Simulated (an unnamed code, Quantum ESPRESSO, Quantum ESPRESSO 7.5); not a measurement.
**STM maps of 1T-SiTe2, 1 layer**

Wanted: constant-height and constant-current maps of 1T-SiTe2, 1 layer.

Main program and level: Quantum ESPRESSO 7.5; plane-wave DFT, LDA, GBRV ultrasoft pseudopotentials (geometry and cross-check by the unnamed code with PAW datasets; geometry under PBE).

This is a report of a sequence of runs, with most program output left out.

### Step 1. Starting point

The cell holds 3 atoms: 2 Te and 1 Si. Cell: a = 3.423 Å, b = 3.423 Å, c = 18.721 Å, α = 90.0°, β = 90.0°, γ = 120.0°. It derives from SiTe2. Vacuum lies along c.

This sheet is a model structure: its symmetry is held, and its stability is not tested here.

### Step 2. Geometry from the unnamed code

The geometry comes first, from a plane-wave PAW code, so that the later runs on this slab share one structure.

input.yaml

```yaml
crystal:
  lattice:
    - [3.422597, 0.0, 0.0]
    - [-1.7112985, 2.9640559489, 0.0]
    - [0.0, 0.0, 18.7206452116]
  atoms:
    - { symbol: Te, position: [0.6666666667, 0.3333333333, 0.4273356986] }
    - { symbol: Si, position: [0.0, 0.0, 0.5] }
    - { symbol: Te, position: [0.3333333333, 0.6666666667, 0.5726643014] }
kpoints:
  mp_grid: { grid: [12, 12, 1] }
hamiltonian:
  xc: pbe
scf:
  occupations: { method: fermi_dirac, width: 0.05 }
  convergence: { dr2_threshold: 1.0e-08 }
relax:
  f_tol: 0.02
output:
  write_potential: true
  write_density: true
  volumetric_format: npy
```

Launch:

```sh
$ dft run input.yaml --threads 2 --pin off --max-ram 4096MiB --backend cpu --events-out ev --progress --plain --runs-dir out
```

Run time: 8 s. Hardware: 2 threads of Arm Neoverse V2, shared host; peak memory 0.44 GiB.

Step by step:

| step | energy less that of the first step (eV) | largest force component (eV/Å) |
| --- | --- | --- |
| 1 | 0.0000 | 6.2715 |
| 2 | -1.6310 | 2.2930 |
| 3 | -2.0166 | 0.8635 |
| 4 | -2.1142 | 0.1790 |
| 5 | -2.1202 | 0.0003 |

Forces are held to the 12 operations that the run works with; a distortion that breaks them can't arise in this run.

The atoms that moved most (Å):

| atom | dx | dy | dz | length |
| --- | --- | --- | --- | --- |
| Te1 | 0.000 | 0.000 | -0.466 | 0.466 |
| Te3 | 0.000 | 0.000 | 0.466 | 0.466 |

Final coordinates:

```xyz
3
Lattice="3.4226 0.0000 0.0000 -1.7113 2.9641 0.0000 0.0000 0.0000 18.7206" Properties=species:S:1:pos:R:3
Te    1.7113    0.9880    7.5337
Si    0.0000    0.0000    9.3603
Te    0.0000    1.9760   11.1869
```

The relaxation lowers the energy by 707 meV an atom.

Read from the output:

| Property | Result |
| --- | --- |
| free energy | -14594.8088 eV |
| energy at zero smearing | -14594.7974 eV |
| smearing term TS | 0.02275 eV |
| Fermi energy | 1.727 eV |
| symmetry operations | 12 |

### Step 3. Self-consistent run

Both faces are alike, so no dipole correction is needed.

Level of this step: plane-wave DFT, LDA, GBRV ultrasoft pseudopotentials (Quantum ESPRESSO 7.5).

scf.in

```
&control
  prefix = 'scf'
  outdir = './out'
  pseudo_dir = './pseudo'
  calculation = 'scf'
  tprnfor = .true.
/
&system
  ibrav = 0
  nat = 3
  ntyp = 2
  ecutwfc = 40
  ecutrho = 200
  occupations = 'smearing'
  smearing = 'gaussian'
  degauss = 0.01
/
&electrons
  conv_thr = 1e-07
  mixing_beta = 0.4
  electron_maxstep = 120
  mixing_mode = 'local-TF'
/
ATOMIC_SPECIES
  Te  127.6000  te_lda_v1.uspp.F.UPF
  Si  28.0850  si_lda_v1.uspp.F.UPF
CELL_PARAMETERS angstrom
  3.42259699999053 0.00000000000000 0.00000000000000
  -1.71129849999526 2.96405594890820 0.00000000000000
  0.00000000000000 0.00000000000000 18.72064521160000
ATOMIC_POSITIONS crystal
  Te  0.666666666667 0.333333333333 0.402428483581
  Si  0.000000000000 0.000000000000 0.500000000000
  Te  0.333333333333 0.666666666667 0.597571516419
K_POINTS automatic
  12 12 1 0 0 0
```

Launch:

```sh
$ OMP_NUM_THREADS=1 mpirun -n 2 pw.x -nk 2 -in scf.in > scf.out
```

This step gave:

- free energy: -852.4516 eV
- energy at zero smearing: -852.4391 eV
- Fermi energy: 0.4511 eV

### Step 4. Potential by pp.x

The electrostatic potential (plot_num = 11) is written and averaged over planes.

pot.in

```
&inputpp
  prefix = 'scf'
  outdir = './out'
  filplot = 'pot.dat'
  plot_num = 11
/
```

Launch:

```sh
$ OMP_NUM_THREADS=1 mpirun -n 2 pp.x -in pot.in > pot.out
```

Numbers from this step:

* work function of the upper face: 4.304 eV
* slope of the potential above: 1.17e-4 eV/Å
* upper vacuum line continued to the top atoms, over the Fermi level: 4.303 eV
* work function of the lower face: 4.304 eV
* slope of the potential below: -7.04e-5 eV/Å
* lower vacuum line continued to the bottom atoms, over the Fermi level: 4.304 eV

Electrostatic potential energy of an electron; zero at the Fermi level. Table of potential energy, planar mean by z:

| z (Å) | potential energy, planar mean (eV) |
| --- | --- |
| 0.0 | 4.30 |
| 0.5 | 4.30 |
| 1.0 | 4.30 |
| 1.5 | 4.30 |
| 2.0 | 4.30 |
| 2.5 | 4.30 |
| 3.0 | 4.30 |
| 3.5 | 4.30 |
| 4.0 | 4.30 |
| 4.5 | 4.29 |
| 5.0 | 4.26 |
| 5.5 | 4.10 |
| 6.0 | 3.40 |
| 6.5 | 0.738 |
| 7.0 | 9.18 |
| 7.5 | 22.3 |
| 8.0 | 11.0 |
| 8.5 | -2.90 |
| 9.0 | -7.86 |
| 9.5 | -10.1 |
| 10.0 | -4.37 |
| 10.5 | 2.59 |
| 11.0 | 20.3 |
| 11.5 | 17.1 |
| 12.0 | 1.32 |
| 12.5 | 2.60 |
| 13.0 | 3.90 |
| 13.5 | 4.21 |
| 14.0 | 4.28 |
| 14.5 | 4.30 |
| 15.0 | 4.30 |
| 15.5 | 4.30 |
| 16.0 | 4.30 |
| 16.5 | 4.30 |
| 17.0 | 4.30 |
| 17.5 | 4.30 |
| 18.0 | 4.30 |
| 18.5 | 4.30 |

The vacuum is flat to 0.1 meV/Å, so its level is well defined. Inside the slab the curve depends on the local part of the pseudopotentials; only the vacuum level has a meaning of its own.

### Step 5. Denser mesh at fixed density

An energy window needs more k-points and empty bands than the ground state, and tightly converged tails in the vacuum.

nscf.in is the input of step 3 with these lines changed:

```diff
@@ -1,7 +1,6 @@
 &control
-  prefix = 'scf'
+  prefix = 'nscf'
   outdir = './out'
   pseudo_dir = './pseudo'
-  calculation = 'scf'
-  tprnfor = .true.
+  calculation = 'nscf'
 /
@@ -16,5 +15,6 @@
   degauss = 0.01
+  nbnd = 15
 /
 &electrons
-  conv_thr = 1e-07
+  conv_thr = 1e-09
   mixing_beta = 0.4
@@ -22,2 +22,3 @@
   mixing_mode = 'local-TF'
+  diago_full_acc = .true.
 /
@@ -35,2 +36,2 @@
 K_POINTS automatic
-  12 12 1 0 0 0
+  24 24 1 0 0 0
```

Launch:

```sh
$ cp -r out/scf.save out/nscf.save
$ cp out/scf.xml out/nscf.xml
$ OMP_NUM_THREADS=1 mpirun -n 2 pw.x -nk 1 -in nscf.in > nscf.out
```

Hardware: 2 MPI ranks.

This step gave:

```
Fermi energy : 0.4255 eV
```

### Step 6. States from -1 to 0 eV

plot_num = 10 sums |ψ|² between emin and emax. In the Tersoff-Hamann picture the current is taken as proportional to this sum, best at low bias; filled states show at negative sample bias.

ildos0.in

```
&inputpp
  prefix = 'nscf'
  outdir = './out'
  filplot = 'ildos0.dat'
  plot_num = 10
  emin = -0.5745
  emax = 0.4255
/
```

Launch:

```sh
$ OMP_NUM_THREADS=1 mpirun -n 2 pp.x -in ildos0.in > ildos0.out
```

This step gave:

```
corrugation, -1 to 0 eV, current set at 2.5 Å                                   : 0.3237 Å
corrugation, -1 to 0 eV, current set at 3.5 Å                                   : 0.2697 Å
decay constant κ of the states from -1 to 0 eV (the density falls as exp(−2κz)) : 1.350 Å⁻¹
```

Window -1 to 0 eV. Planar mean of the window's density against height over the top atom:

| height over the top atom (Å) | planar mean of the window's density (e/Å³) |
| --- | --- |
| 1.50 | 0.00585 |
| 1.70 | 0.00359 |
| 1.90 | 0.00217 |
| 2.10 | 0.00129 |
| 2.30 | 7.6e-4 |
| 2.50 | 4.5e-4 |
| 2.70 | 2.6e-4 |
| 2.90 | 1.5e-4 |
| 3.10 | 8.9e-5 |
| 3.30 | 5.2e-5 |
| 3.50 | 3.0e-5 |
| 3.70 | 1.8e-5 |
| 3.90 | 1.0e-5 |
| 4.10 | 6.1e-6 |
| 4.30 | 3.6e-6 |
| 4.50 | 2.0e-6 |
| 4.70 | 1.2e-6 |
| 4.90 | 7.1e-7 |

Density over a1 and a2. Window -1 to 0 eV about the Fermi level; constant height, 2.5 Å over the top atom.

Ten even steps from '0' (2.88 × 1e-4 e/Å³) to '9' (6.58 × 1e-4 e/Å³), each cell a mean:
```
000012234455666666554332110000
001122345566777776654432110000
011233456677888777654432110000
122345567888888877654432211011
223456678899998877654432211111
334567789999999877654332211122
445678899999998876654332222223
456778999999998876544332222233
566788999999988766543322223334
567788899998877665443322223345
567788888888776554433322233445
566777777777665543332222233445
556666666666554433322222233445
455555555555444333222222233344
444444444443333322222222233333
333333333333332222222222223333
222222222222222222222222222222
111111112222222333333322222211
101001111222233333333322221111
000000111223334444443332211100
000000112233444444444332211000
000001123344555555544332210000
```
Columns: a1 from 0 to 0.967; rows upwards: a2 from 0 to 0.967.

Tip height over the top atom over a1 and a2. Window -1 to 0 eV about the Fermi level; constant current, set by the mean density at 2.5 Å.

Values in Å, 12 rows by 16 columns, each cell a mean:
```
2.34 2.37 2.42 2.46 2.50 2.54 2.56 2.57 2.57 2.55 2.52 2.49 2.44 2.39 2.35 2.33
2.39 2.43 2.48 2.52 2.56 2.58 2.60 2.60 2.59 2.57 2.53 2.49 2.44 2.40 2.37 2.36
2.45 2.49 2.54 2.58 2.60 2.62 2.63 2.62 2.60 2.57 2.53 2.49 2.45 2.41 2.40 2.41
2.50 2.54 2.58 2.60 2.62 2.63 2.63 2.62 2.60 2.56 2.52 2.48 2.45 2.43 2.43 2.46
2.54 2.57 2.60 2.62 2.63 2.63 2.62 2.61 2.58 2.55 2.51 2.47 2.45 2.44 2.46 2.50
2.55 2.58 2.60 2.61 2.61 2.61 2.60 2.58 2.55 2.52 2.48 2.46 2.45 2.46 2.48 2.52
2.54 2.56 2.57 2.58 2.58 2.57 2.56 2.53 2.51 2.48 2.45 2.44 2.45 2.46 2.49 2.52
2.52 2.53 2.53 2.53 2.53 2.52 2.51 2.49 2.47 2.45 2.44 2.43 2.44 2.46 2.48 2.50
2.47 2.47 2.47 2.47 2.47 2.46 2.46 2.45 2.45 2.44 2.44 2.44 2.45 2.45 2.46 2.46
2.41 2.41 2.41 2.42 2.42 2.43 2.44 2.45 2.45 2.46 2.45 2.45 2.44 2.44 2.43 2.42
2.35 2.35 2.36 2.39 2.41 2.44 2.46 2.48 2.49 2.49 2.48 2.47 2.44 2.42 2.39 2.37
2.33 2.34 2.37 2.41 2.45 2.48 2.51 2.53 2.53 2.53 2.51 2.48 2.44 2.40 2.36 2.34
```
Columns: a1 from 0 to 0.967; rows upwards: a2 from 0 to 0.967.

Density over a1 and a2. Window -1 to 0 eV about the Fermi level; constant height, 3.5 Å over the top atom.

Values in units of 1e-5 e/Å³, 12 rows by 16 columns, each cell a mean:
```
2.2 2.1 2.5 2.7 2.8 3.2 3.5 3.5 3.4 3.4 3.1 2.7 2.6 2.3 2.2 2.2
2.4 2.5 2.7 2.8 3.2 3.6 3.5 3.5 3.6 3.3 3.0 2.7 2.6 2.4 2.2 2.2
2.5 2.7 2.9 3.3 3.6 3.7 3.7 3.7 3.6 3.2 3.0 2.6 2.6 2.6 2.3 2.6
2.9 3.1 3.5 3.6 3.8 3.8 3.8 3.7 3.6 3.3 3.1 2.8 2.6 2.6 2.6 2.7
3.2 3.5 3.5 3.6 3.8 3.8 3.6 3.5 3.5 3.4 3.2 3.0 2.8 2.9 3.0 3.2
3.2 3.5 3.5 3.7 3.8 3.7 3.5 3.5 3.2 3.2 3.2 3.2 3.1 3.1 3.2 3.3
3.2 3.4 3.5 3.3 3.3 3.5 3.4 3.2 3.2 3.1 3.1 3.2 3.2 3.0 3.2 3.3
3.1 3.0 2.9 3.0 3.0 3.1 3.2 3.3 3.1 3.1 3.2 3.2 3.2 3.0 3.2 3.3
2.7 2.7 2.7 2.7 2.6 2.8 2.9 3.0 3.4 3.1 3.2 3.2 3.2 3.0 3.0 2.7
2.5 2.3 2.4 2.6 2.6 2.6 2.9 2.9 3.2 3.0 3.0 3.1 2.9 2.8 2.6 2.6
2.2 2.2 2.2 2.2 2.6 2.6 3.0 3.3 3.2 3.2 3.2 3.1 2.7 2.6 2.2 2.3
2.0 2.3 2.3 2.5 2.6 2.8 3.2 3.2 3.2 3.2 3.2 2.9 2.5 2.5 2.3 2.2
```
Columns: a1 from 0 to 0.967; rows upwards: a2 from 0 to 0.967.

Tip height over the top atom over a1 and a2. Window -1 to 0 eV about the Fermi level; constant current, set by the mean density at 3.5 Å.

Values in Å, 12 rows by 16 columns, each cell a mean:
```
3.37 3.39 3.44 3.46 3.48 3.52 3.54 3.55 3.54 3.55 3.51 3.47 3.46 3.43 3.37 3.35
3.41 3.45 3.48 3.49 3.53 3.56 3.56 3.57 3.55 3.54 3.51 3.48 3.46 3.42 3.40 3.39
3.44 3.47 3.49 3.54 3.55 3.57 3.56 3.57 3.54 3.54 3.50 3.46 3.45 3.45 3.43 3.45
3.49 3.52 3.56 3.56 3.57 3.58 3.58 3.56 3.56 3.54 3.51 3.48 3.46 3.44 3.45 3.47
3.53 3.54 3.56 3.56 3.58 3.58 3.57 3.57 3.54 3.54 3.52 3.50 3.48 3.48 3.49 3.53
3.52 3.54 3.56 3.58 3.56 3.57 3.56 3.55 3.52 3.53 3.52 3.52 3.51 3.51 3.52 3.53
3.53 3.54 3.55 3.53 3.53 3.55 3.54 3.53 3.52 3.52 3.51 3.52 3.52 3.50 3.53 3.53
3.50 3.51 3.51 3.51 3.51 3.51 3.53 3.52 3.52 3.51 3.53 3.53 3.52 3.51 3.52 3.53
3.46 3.46 3.47 3.46 3.46 3.48 3.49 3.50 3.53 3.52 3.53 3.52 3.52 3.50 3.50 3.47
3.42 3.43 3.43 3.44 3.46 3.45 3.49 3.49 3.52 3.50 3.51 3.52 3.49 3.47 3.45 3.46
3.38 3.38 3.40 3.42 3.46 3.46 3.49 3.53 3.52 3.53 3.52 3.51 3.47 3.45 3.43 3.41
3.37 3.36 3.39 3.43 3.46 3.48 3.52 3.53 3.52 3.53 3.52 3.49 3.45 3.43 3.40 3.36
```
Columns: a1 from 0 to 0.967; rows upwards: a2 from 0 to 0.967.

Density of the states in the window in the ca plane at fractional y = 0.000, with atoms of Si within 0.2 Å of it.

Ten steps, logarithmic in the rise over the least value, from '0' (0.00 Å⁻³) to '9' (0.15 Å⁻³), each cell a mean:
```
00000000000001234545667654554320000000000000
00000000000001345666677766665321000000000000
00000000000002356776666667776421000000000000
00000000000002357777543467776421000000000000
00000000000002357777544567776421000000000000
00000000000001356776667666765421000000000000
00000000000001245555676765554321000000000000
00000000000001234444679553444310000000000000
```
Columns run along c (18.7 Å), rows up along a (3.4 Å). Atoms in or near the plane, at fractional coordinates: Si at (0.50, 0.00).

Shared out to the nearest atoms, the density of the states in the window has 76 % on Te; its largest share on one atom is 38 % (Te3), and it takes 3 of the 3 atoms to pass 80 %.

(Part 1 of 3 ends here.)

[Logs are printed without paths, hosts, clocks, repeated set-up lines and the standing remarks that a program may print on its own settings, such as how far it seeks lower states.]

[Hosts, paths, dates, database ids (printed as entryN), source tags and the programs' standing remarks are cut or masked in the printed files.]

[Maps of the electrostatic potential energy from the unnamed code leave out the sawtooth potential of an applied field or a dipole correction, so their vacuum need not be flat; planar profiles and work functions include it.]
